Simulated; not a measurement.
# K on Ta(100): change of the work function, part 2 of 5

How does K on the hollow site change the work function of Ta(100) as the layer fills?

Plane-wave DFT, PBEsol, built-in PAW (the session's first sound run).

So far, work function, upper face (eV): step 2 (the clean slab) 3.81.

### 3. The covered slab, coverage 0.25 ML

System of this step: KTa20 (K/Ta(100)). The cell holds 21 atoms: 20 Ta and 1 K. Cell: a = 6.620 Å, b = 6.620 Å, c = 27.464 Å, α = 90.0°, β = 90.0°, γ = 90.0°. Vacuum lies along c.

The clean slab as it ended is repeated in the plane and the adsorbate is set on one face; the cell's size fixes the coverage, and the k-mesh shrinks with it to keep the sampling density about even. Adsorbate and upper layers relax, since the dipole depends on the height.

input.yaml reads:

```yaml
crystal:
  lattice:
    - [6.62, 0.0, 0.0]
    - [0.0, 6.62, 0.0]
    - [0.0, 0.0, 27.4639587171]
  atoms:
    - { symbol: Ta, position: [0.0, 0.0, 0.3277022112] }
    - { symbol: Ta, position: [0.25, 0.25, 0.3879630067] }
    - { symbol: Ta, position: [0.0, 0.0, 0.4469420588] }
    - { symbol: Ta, position: [0.25, 0.25, 0.5072643362] }
    - { symbol: Ta, position: [0.0, 0.0, 0.5579584623] }
    - { symbol: Ta, position: [0.0, 0.5, 0.3277022112] }
    - { symbol: Ta, position: [0.25, 0.75, 0.3879630067] }
    - { symbol: Ta, position: [0.0, 0.5, 0.4469420588] }
    - { symbol: Ta, position: [0.25, 0.75, 0.5072643362] }
    - { symbol: Ta, position: [0.0, 0.5, 0.5579584623] }
    - { symbol: Ta, position: [0.5, 0.0, 0.3277022112] }
    - { symbol: Ta, position: [0.75, 0.25, 0.3879630067] }
    - { symbol: Ta, position: [0.5, 0.0, 0.4469420588] }
    - { symbol: Ta, position: [0.75, 0.25, 0.5072643362] }
    - { symbol: Ta, position: [0.5, 0.0, 0.5579584623] }
    - { symbol: Ta, position: [0.5, 0.5, 0.3277022112] }
    - { symbol: Ta, position: [0.75, 0.75, 0.3879630067] }
    - { symbol: Ta, position: [0.5, 0.5, 0.4469420588] }
    - { symbol: Ta, position: [0.75, 0.75, 0.5072643362] }
    - { symbol: Ta, position: [0.5, 0.5, 0.5579584623] }
    - { symbol: K, position: [0.25, 0.25, 0.6722977888] }
kpoints:
  mp_grid: { grid: [5, 5, 1] }
hamiltonian:
  xc: pbesol
scf:
  occupations: { method: fermi_dirac, width: 0.1 }
  convergence: { dr2_threshold: 1.0e-08 }
efield:
  axis: 3
  dipole_correction: true
  ramp_position: 0.97
  ramp_width: 0.06
relax:
  f_tol: 0.02
  max_steps: 60
  constraints: [{ sites: [0, 1, 5, 6, 10, 11, 15, 16] }]
output:
  bader: true
  dos: { projected: true, e_range: [-8, 4] }
  write_potential: true
  write_density: true
  volumetric_format: npy
  elf: true
```

Launch:

```sh
dft run input.yaml --threads 4 --pin off --max-ram 12288MiB --backend cpu --events-out ev --progress --plain --runs-dir out
```

Numbers of over 12 decimals in the logs are rounded to 6 here.

Output:

```text
[...]
Crystal: 21 atoms, lattice volume = 1203.592 Å³
Basis set: ecut = 420 eV, 23443 PW (Γ), exchange–correlation on 90×90×384 points (8 copies of the dense FFT grid, shifted against one another)
Bands: 162, of which v1, the nominal top of the filled ones, is band 135 counted from 1 (134 counted from 0)
Symmetry: 8 space group operations
[...]
k-points: 6 of 25
[...]
SCF iter   1: F=—  HF=-197631.304117 eV  |F-HF|=—  |Δ(HF+E_count)|=         —  Δρ=6.25e-3  dr2=9.88e0  ethr=1.77e-3  p=0.909 e·Å  D=1.37e-1 V/Å  ΔV_dip=-3.75 eV  dr2_dipole=6.35e0  V_vac-E_F(+/−)=0.52/4.27 eV  ⟨swp⟩=15.3  Hψ=5244  notcnv=0  defer=1
[...]
SCF iter  11: F=-197630.886344 eV  HF=-197630.886344 eV  |F-HF|=2.33e-10  |Δ(HF+E_count)|=   4.66e-9  Δρ=1.98e-7  dr2=1.09e-9  ethr=3.72e-12  p=0.573 e·Å  D=8.61e-2 V/Å  ΔV_dip=-2.36 eV  dr2_dipole=8.93e-12  V_vac-E_F(+/−)=1.68/4.04 eV  ⟨swp⟩=12.2  Hψ=6897  notcnv=0
SCF 1 converged in 11 iterations: F = -197630.886344 eV  dr2 = 1.09e-9
[...]
relax step   1: F+E_penalty+E_count = -197630.88634389 eV  Δ(F+E_penalty+E_count) = +0.000e0 eV  max|allowed force component| = 2.275e-1 eV/Å  Δτ_max = 0.0000 Å  (11 SCF iters, accepted)
[...]
SCF iter   9: F=-197630.889959 eV  HF=-197630.889959 eV  |F-HF|=3.20e-10  |Δ(HF+E_count)|=   1.54e-9  Δρ=2.51e-7  dr2=1.09e-9  ethr=3.72e-12  p=0.566 e·Å  D=8.51e-2 V/Å  ΔV_dip=-2.34 eV  dr2_dipole=2.79e-11  V_vac-E_F(+/−)=1.70/4.03 eV  ⟨swp⟩=10.0  Hψ=6302  notcnv=0
SCF 2 converged in 9 iterations: F = -197630.889959 eV  dr2 = 1.09e-9
[...]
relax step   2: F+E_penalty+E_count = -197630.88995853 eV  Δ(F+E_penalty+E_count) = -3.615e-3 eV  max|allowed force component| = 2.064e-1 eV/Å  Δτ_max = 0.0509 Å  (9 SCF iters, accepted)
SCF iter   1: F=—  HF=-197630.927336 eV  |F-HF|=—  |Δ(HF+E_count)|=         —  Δρ=1.32e-3  dr2=1.79e-1  ethr=1.96e-3  p=0.566 e·Å  D=8.51e-2 V/Å  ΔV_dip=-2.34 eV  dr2_dipole=2.50e-2  V_vac-E_F(+/−)=1.71/4.05 eV  ⟨swp⟩=3.5  Hψ=1722  notcnv=0
[...]
SCF iter   8: F=-197630.921611 eV  HF=-197630.921611 eV  |F-HF|=2.71e-9  |Δ(HF+E_count)|=   1.82e-8  Δρ=4.86e-7  dr2=5.52e-9  ethr=3.72e-12  p=0.553 e·Å  D=8.31e-2 V/Å  ΔV_dip=-2.28 eV  dr2_dipole=1.44e-10  V_vac-E_F(+/−)=1.76/4.04 eV  ⟨swp⟩=11.3  Hψ=8400  notcnv=0
SCF 3 converged in 8 iterations: F = -197630.921611 eV  dr2 = 5.52e-9
relax step   3: F+E_penalty+E_count = -197630.92161145 eV  Δ(F+E_penalty+E_count) = -3.165e-2 eV  max|allowed force component| = 8.252e-2 eV/Å  Δτ_max = 0.1248 Å  (8 SCF iters, accepted)
SCF iter   1: F=—  HF=-197630.928775 eV  |F-HF|=—  |Δ(HF+E_count)|=         —  Δρ=7.97e-4  dr2=8.06e-2  ethr=3.03e-4  p=0.553 e·Å  D=8.31e-2 V/Å  ΔV_dip=-2.28 eV  dr2_dipole=1.93e-2  V_vac-E_F(+/−)=1.76/4.04 eV  ⟨swp⟩=3.8  Hψ=1809  notcnv=0
[...]
SCF iter   8: F=-197630.926273 eV  HF=-197630.926273 eV  |F-HF|=5.24e-10  |Δ(HF+E_count)|=   1.36e-8  Δρ=2.69e-7  dr2=2.32e-9  ethr=3.72e-12  p=0.540 e·Å  D=8.12e-2 V/Å  ΔV_dip=-2.23 eV  dr2_dipole=9.20e-12  V_vac-E_F(+/−)=1.81/4.04 eV  ⟨swp⟩=11.7  Hψ=7003  notcnv=0
SCF 4 converged in 8 iterations: F = -197630.926273 eV  dr2 = 2.32e-9
relax step   4: F+E_penalty+E_count = -197630.92627341 eV  Δ(F+E_penalty+E_count) = -4.662e-3 eV  max|allowed force component| = 1.369e-2 eV/Å  Δτ_max = 0.0868 Å  (8 SCF iters, accepted)
NSCF: frozen V_eff on 6 k-points
[...]
SCF converged after 8 iterations
Free energy (F): -197630.926273 eV
[...]
Internal energy: -197630.286203 eV  (E = F + TS)
E sigma→0 (E₀):  -197630.606238 eV
Entropy (-TS):   -0.640071 eV (-30.480 meV/atom)
Fermi energy:    3.911484 eV
Dipole field:    D = 0.081192 V/Å  (p = 0.540046 e·Å, saw-weighted, corrected)
Work function:   Φ+ = 1.8097 eV   Φ− = 4.0395 eV
[...]
--- Forces (eV/Å), atoms counted from 1 ---
  atom   1  Ta     0.00050618     0.00050618     1.77532382
  atom   2  Ta    -0.00000000     0.00000000    -1.77403951
  atom   3  Ta     0.00298252     0.00298252    -0.00330680
  atom   4  Ta    -0.00000000     0.00000000    -0.00309059
  atom   5  Ta    -0.01358024    -0.01358024    -0.00663040
  atom   6  Ta     0.00050618    -0.00050618     1.77532382
  atom   7  Ta     0.00000000     0.00000000    -1.76014002
  atom   8  Ta     0.00298252    -0.00298252    -0.00330680
  atom   9  Ta    -0.00000000     0.00000000    -0.01322903
  atom  10  Ta    -0.01358024     0.01358024    -0.00663040
  atom  11  Ta    -0.00050618     0.00050618     1.77532382
  atom  12  Ta    -0.00000000     0.00000000    -1.76014002
  atom  13  Ta    -0.00298252     0.00298252    -0.00330680
  atom  14  Ta     0.00000000     0.00000000    -0.01322903
  atom  15  Ta     0.01358024    -0.01358024    -0.00663040
  atom  16  Ta    -0.00050618    -0.00050618     1.77532382
  atom  17  Ta    -0.00000000     0.00000000    -1.75587202
  atom  18  Ta    -0.00298252    -0.00298252    -0.00330680
  atom  19  Ta    -0.00000000     0.00000000     0.00449373
  atom  20  Ta     0.01358024     0.01358024    -0.00663040
  atom  21  K      0.00000000     0.00000000     0.01368870
  max |Σ_I F_I| component: 1.13e-5 eV/Å
--- Band table (eV; the first three rows and the last of 6) ---
  k-point 0: bands = [... 131 lower, 3.7815, 3.8517, 4.2958, 4.3604, 4.3613, 4.3710, 4.3710, 4.6046, ... 23 higher]
  k-point 1: bands = [... 131 lower, 3.7767, 3.8244, 3.9224, 4.0756, 4.1951, 4.2584, 4.4195, 4.5349, ... 23 higher]
  k-point 2: bands = [... 131 lower, 3.6910, 3.6999, 3.7782, 3.9766, 4.0951, 4.1512, 4.1646, 4.2841, ... 23 higher]
  k-point 5: bands = [... 131 lower, 3.1561, 3.2071, 3.2516, 3.3329, 3.6807, 4.1684, 4.2267, 4.2687, ... 23 higher]
--- Relaxed structure (4 steps of the walk, 4 accepted, 0 SCFs on fresh bases) ---
  F+E_penalty+E_count = -197630.92627341 eV   max|allowed force component| = 1.369e-2 eV/Å
  atoms:
    - { symbol: Ta, position: [0.0, 0.0, 0.327702] }
    - { symbol: Ta, position: [0.250000, 0.250000, 0.387963] }
    - { symbol: Ta, position: [0.0012752, 0.0012752, 0.446820] }
    - { symbol: Ta, position: [0.250000, 0.250000, 0.509101] }
    - { symbol: Ta, position: [-0.00461712, -0.00461712, 0.558264] }
    - { symbol: Ta, position: [0.0, 0.500000, 0.327702] }
    - { symbol: Ta, position: [0.250000, 0.750000, 0.387963] }
    - { symbol: Ta, position: [0.0012752, 0.498725, 0.446820] }
    - { symbol: Ta, position: [0.250000, 0.750000, 0.507115] }
    - { symbol: Ta, position: [-0.00461712, 0.504617, 0.558264] }
    - { symbol: Ta, position: [0.500000, 0.0, 0.327702] }
    - { symbol: Ta, position: [0.750000, 0.250000, 0.387963] }
    - { symbol: Ta, position: [0.498725, 0.0012752, 0.446820] }
    - { symbol: Ta, position: [0.750000, 0.250000, 0.507115] }
    - { symbol: Ta, position: [0.504617, -0.00461712, 0.558264] }
    - { symbol: Ta, position: [0.500000, 0.500000, 0.327702] }
    - { symbol: Ta, position: [0.750000, 0.750000, 0.387963] }
    - { symbol: Ta, position: [0.498725, 0.498725, 0.446820] }
    - { symbol: Ta, position: [0.750000, 0.750000, 0.505815] }
    - { symbol: Ta, position: [0.504617, 0.504617, 0.558264] }
    - { symbol: K, position: [0.250000, 0.250000, 0.663565] }
--- Bader charges: 21 sites ---
  site symbol  charge [e]  shift [e]
     0     Ta     -0.1168     0.0000
     1     Ta      0.0381     0.0000
     2     Ta      0.1591     0.0000
     3     Ta      0.0016     0.0001
     4     Ta     -0.2478     0.0001
     5     Ta     -0.1169     0.0000
     6     Ta      0.0509     0.0000
     7     Ta      0.1590     0.0000
     8     Ta     -0.0025     0.0001
     9     Ta     -0.2478     0.0001
    10     Ta     -0.1169     0.0000
    11     Ta      0.0509     0.0000
    12     Ta      0.1591     0.0000
    13     Ta     -0.0025     0.0001
    14     Ta     -0.2478     0.0001
    15     Ta     -0.1169     0.0000
    16     Ta      0.0539     0.0000
    17     Ta      0.1591     0.0000
    18     Ta     -0.0087     0.0001
    19     Ta     -0.2478     0.0001
    20      K      0.6407     0.0000
  estimated error of the sums over rays = 9.4e-4 e
```

The job ended after 4.4 min (4 threads of Arm Neoverse V1, shared host; peak memory 4.1 GiB; 17 min of CPU time).

The steps of the relaxation:

```csv
step,energy less that of the first step (eV),largest force component (eV/Å)
1,0.0000,0.2275
2,-0.0036,0.2064
3,-0.0353,0.0825
4,-0.0399,0.0137
```

The run keeps the 8 symmetry operations that it works with, so distortions that break them were not tested.

The atoms that moved most (Å):

```csv
atom,dx,dy,dz,length
K21,0.000,0.000,-0.240,0.240
Ta4,0.000,0.000,0.050,0.050
Ta5,-0.031,-0.031,0.008,0.044
Ta15,0.031,-0.031,0.008,0.044
Ta10,-0.031,0.031,0.008,0.044
Ta20,0.031,0.031,0.008,0.044
Ta19,0.000,0.000,-0.040,0.040
Ta18,-0.008,-0.008,-0.003,0.012
```

Final coordinates:

```
Ta K
1.0
     6.62000    0.00000    0.00000
     0.00000    6.62000    0.00000
     0.00000    0.00000   27.46396
Ta K
20 1
Direct
  0.00000 0.00000 0.32770
  0.25000 0.25000 0.38796
  0.00128 0.00128 0.44682
  0.25000 0.25000 0.50910
  0.99538 0.99538 0.55826
  0.00000 0.50000 0.32770
  0.25000 0.75000 0.38796
  0.00128 0.49872 0.44682
  0.25000 0.75000 0.50712
  0.99538 0.50462 0.55826
  0.50000 0.00000 0.32770
  0.75000 0.25000 0.38796
  0.49872 0.00128 0.44682
  0.75000 0.25000 0.50712
  0.50462 0.99538 0.55826
  0.50000 0.50000 0.32770
  0.75000 0.75000 0.38796
  0.49872 0.49872 0.44682
  0.75000 0.75000 0.50582
  0.50462 0.50462 0.55826
  0.25000 0.25000 0.66356
```

This step gave:

```yaml
energy_at_zero_smearing: -197630.6062 eV
work_function_upper_face: 1.810 eV
work_function_lower_face: 4.040 eV
dipole_along_the_normal: 0.5400 e·Å
step_between_the_vacuum_levels: -2.230 eV
```

Running mean over 1.655 Å of the planar mean; the ramp of the sawtooth is left out. Electron's electrostatic potential energy less the Fermi level against z:

```csv
z (Å),electron's electrostatic potential energy less the Fermi level (eV)
3.5,4.04
4.0,4.04
4.5,4.03
5.0,4.03
5.5,4.00
6.0,3.92
6.5,3.70
7.0,3.09
7.5,1.33
8.0,-2.50
8.5,-7.14
9.0,-9.69
9.5,-10.1
10.0,-10.1
10.5,-10.0
11.0,-10.2
11.5,-10.4
12.0,-10.3
12.5,-10.1
13.0,-10.00
13.5,-10.2
14.0,-11.1
14.5,-12.3
15.0,-11.8
15.5,-9.60
16.0,-5.66
16.5,-1.11
17.0,1.24
17.5,1.25
18.0,0.611
18.5,0.389
19.0,0.773
19.5,1.35
20.0,1.65
20.5,1.74
21.0,1.78
21.5,1.79
22.0,1.80
22.5,1.81
23.0,1.81
23.5,1.81
24.0,1.81
```

The density of states has structure finer than the step of the table below, so its rows give means over 0.5 eV, whole bins alone (the curve runs from -8 to 1.95 eV). Peaks (eV: height): -2.56: 95.8, -1.56: 62.7, -1.32: 52.7, -1.20: 49.0, 0.24: 43.6, 0.39: 48.0, 1.56: 43.5.

Density of states against energy, zero at the Fermi level; means over each step:

energy (eV), density of states (states/eV a cell) and a bar:
```
     -7.5        0.6 
     -7.0        1.3 #
     -6.5        1.6 #
     -6.0        2.5 ##
     -5.5        2.7 ##
     -5.0        3.1 ##
     -4.5        6.1 #####
     -4.0       15.0 ##############
     -3.5       16.1 ###############
     -3.0       21.1 ####################
     -2.5       19.5 ##################
     -2.0       16.9 ################
     -1.5       29.9 #############################
     -1.0       31.2 ##############################
     -0.5       25.2 ########################
      0.0       17.4 ################
      0.5       29.0 ############################
      1.0       23.5 ######################
      1.5       20.3 ###################
```

Projected DOS per atom over height of the atomic layer and energy from the Fermi level. Layers: Ta4 Ta4 Ta4 Ta4 Ta4 K from below.

Ten even steps from '0' (0.00 states/eV) to '9' (2.72 states/eV), each cell a mean:
```
513141
411142
622282
933261
322230
634340
544472
656660
332340
231210
343430
333330
223320
122210
011100
000000
000000
000000
000000
000000
000000
000000
```
Columns: height of the atomic layer (Å) from 9 to 18.2 (not evenly spaced); rows upwards: energy from the Fermi level (eV) from -7.96 to 1.95.

ELF in the ca plane at fractional y = 0.250, with atoms of Ta and K within 0.2 Å of it. It is the smooth field of the valence electrons, not physical close to the nuclei.

Ten even steps from '0' (0.00) to '9' (0.86), each cell a mean:
```
46653235554543235654333310000000000000000000
56532223455422223555433332110000000000000000
65336764355336764345544333221110000000000000
53267476234257466234554433322110000000000000
53266166233266256224554433322110000000000000
54257675244257675235554433322110000000000000
65424543455324443455444333211110000000000000
56642124555532124654333321000000000000000000
46664356654554456654333210000000000000000000
46653235554543235664432101211000000000000000
56532223455422223565541026775100000000000000
65336764355336774245531279998410000000000000
53267476234257467224530499899620000000000000
53266166234156247224530599799720000000000000
54257675244247776235530389999610000000000000
65434543455423443355541158997300000000000000
56642124555532124665442013442000000000000000
46664356644554456654333100000000000000000000
```
Columns run along c (16.0 Å, from fractional 0.32 to 0.90 of the cell), rows up along a (6.6 Å). Atoms in or near the plane, at fractional coordinates: Ta at (0.39, 0.25), Ta at (0.51, 0.25), Ta at (0.39, 0.75), Ta at (0.51, 0.75), K at (0.66, 0.25).

Electrostatic potential energy in the ca plane at fractional y = 0.250, with atoms of Ta and K within 0.2 Å of it. With pseudopotentials it is smooth inside the atoms' cores, unlike the true potential.

Ten even steps from '0' (-54 eV) to '9' (8 eV), each cell a mean:
```
99999999999999999999999999999999999999999999
99987678999987778999999999999999999999999999
99863236899864236899999999999999999999999999
99740004799840004799999999999999999999999999
99730003799740003799999999999999999999999999
99852015899852015899999999999999999999999999
99975557999976557999999999999999999999999999
99998889999998889999999999999999999999999999
99999999999999999999999999999999999999999999
99999999999999999999999999999999999999999999
99987678999987778999999988788999999999999999
99863236899874236899999875357899999999999999
99740004799851003799999852125899999999999999
99730003799840002799999841015899999999999999
99852015899862014799999863236899999999999999
99976557999986557899999986678999999999999999
99998889999998889999999998889999999999999999
99999999999999999999999999999999999999999999
```
Columns run along c (16.0 Å, from fractional 0.32 to 0.90 of the cell; values clipped at the 3rd and 97th percentile), rows up along a (6.6 Å). Atoms in or near the plane, at fractional coordinates: Ta at (0.39, 0.25), Ta at (0.51, 0.25), Ta at (0.39, 0.75), Ta at (0.51, 0.75), K at (0.66, 0.25).

Valence density in the ca plane at fractional y = 0.250, with atoms of Ta and K within 0.2 Å of it. It is the smooth field of the valence electrons, not physical close to the nuclei.

Values in e/Å³, 10 rows by 16 columns, each cell a mean:
```
0.2 0.3 0.3 0.2 0.3 0.4 0.2 0.1 0.0 0.0 0.0 0.0 0.0 0.0 0.0 0.0
0.2 1.9 2.0 0.3 1.1 2.7 0.3 0.1 0.0 0.0 0.0 0.0 0.0 0.0 0.0 0.0
0.2 3.0 3.1 0.3 1.9 3.9 0.5 0.1 0.0 0.0 0.0 0.0 0.0 0.0 0.0 0.0
0.2 1.2 1.2 0.3 0.7 1.7 0.3 0.1 0.0 0.0 0.0 0.0 0.0 0.0 0.0 0.0
0.2 0.3 0.3 0.2 0.2 0.3 0.2 0.1 0.0 0.0 0.0 0.0 0.0 0.0 0.0 0.0
0.2 0.3 0.3 0.2 0.3 0.4 0.2 0.1 0.1 0.2 0.1 0.0 0.0 0.0 0.0 0.0
0.2 1.9 2.0 0.2 1.0 2.8 0.4 0.1 0.3 2.2 0.6 0.0 0.0 0.0 0.0 0.0
0.2 3.0 3.1 0.3 1.7 4.0 0.6 0.1 0.5 3.7 1.1 0.0 0.0 0.0 0.0 0.0
0.2 1.2 1.2 0.2 0.6 1.7 0.3 0.1 0.2 1.3 0.3 0.0 0.0 0.0 0.0 0.0
0.2 0.3 0.3 0.2 0.2 0.3 0.2 0.1 0.0 0.1 0.0 0.0 0.0 0.0 0.0 0.0
```
Columns run along c (16.0 Å, from fractional 0.32 to 0.90 of the cell), rows up along a (6.6 Å). Atoms in or near the plane, at fractional coordinates: Ta at (0.39, 0.25), Ta at (0.51, 0.25), Ta at (0.39, 0.75), Ta at (0.51, 0.75), K at (0.66, 0.25).

The relaxation took 4 steps and lowered the energy by 0.040 eV; the largest force on the free atoms ends at 0.014 eV/Å.

By hand: a sheet of dipoles makes a step −p/(ε₀A) in the electron's potential. With e/ε₀ = 180.95 V·Å, p = 0.5400 e·Å and A = 43.82 Å², that is −180.95 × (0.5400) / 43.82 = -2.230 eV, and the two vacuum levels of the run differ by -2.230 eV.

The covered face has 1.81 eV, -2.00 eV against the clean one; the bare back face has moved by +0.00 eV, a measure of how thin the slab is.

(Part 2 of 5 ends here.)

[Logs are printed without paths, hosts, clocks, repeated set-up lines and the standing remarks that a program may print on its own settings, such as how far it seeks lower states.]

[Hosts, paths, dates, database ids (printed as entryN), source tags and the programs' standing remarks are cut or masked in the printed files.]

[Maps of the electrostatic potential energy from the program leave out the sawtooth potential of an applied field or a dipole correction, so their vacuum need not be flat; planar profiles and work functions include it.]

[The density of states shown here was stored with 400 of the rows of the run's finer table, so its peaks can read low, often by over a quarter, or be missed, and its means over a window can be off by a tenth or more.]
